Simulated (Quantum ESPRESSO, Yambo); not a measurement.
CaCl2 (1T monolayer), treated twice.

The cell holds 3 atoms: 1 Ca and 2 Cl. Cell: a = 4.131 Å, b = 4.131 Å, c = 15.000 Å, α = 90.0°, β = 90.0°, γ = 120.0°. Vacuum lies along c.

```xyz
3
Lattice="4.1305 0.0000 0.0000 -2.0653 3.5771 0.0000 0.0000 0.0000 15.0000" Properties=species:S:1:pos:R:3
Ca    0.0000    0.0000    7.5000
Cl    0.0000    2.3847    8.8993
Cl    2.0653    1.1924    6.1007
```

The structure was relaxed with PBE. The runs that relaxed it are not among those shown.

The first (Yambo, G0W0 on PBE, norm-conserving files, 6×6×1 mesh, 74 bands, screening to 74.8 eV, Godby-Needs plasmon pole) moved the gap on the mesh from 5.81 eV to 9.55 eV.

What gap does the second give (Yambo, evGW0 on PBE, norm-conserving files, 6×6×1 mesh, 74 bands, screening to 74.8 eV, Godby-Needs plasmon pole, carried to self-consistency)?

9.97 eV, that is +0.42 eV from the first. Updating the levels in G widens the gap a little.

Measured cost of this study's runs, whether or not they are used above (PBE, CaCl2, 3 atoms, cutoff 56 Ry), all on 4 MPI ranks of Arm Neoverse V2, shared host:

| program | run | k-mesh | bands | wall time |
| --- | --- | --- | --- | --- |
| Quantum ESPRESSO's pw.x | SCF | 9×9×1 | – | 13 s |
| Quantum ESPRESSO's pw.x | states at fixed density | 6×6×1 | 74 | 17 s |

Each time is that of one step. Some steps read the files of earlier runs, which need not all be listed here.

[Paths, hosts, dates, memory and timing lines, banners, echoed tables and standing remarks are left out of the program output.]

[Logs are printed without paths, hosts, clocks, repeated set-up lines and the standing remarks that a program may print on its own settings, such as how far it seeks lower states.]

[Runs of the session that timed out or met a known fault of the program may be left out.]

[Hosts, paths, dates, database ids (printed as entryN), source tags and the programs' standing remarks are cut or masked in the printed files.]

[This study's Quantum ESPRESSO runs used version 7.5.]
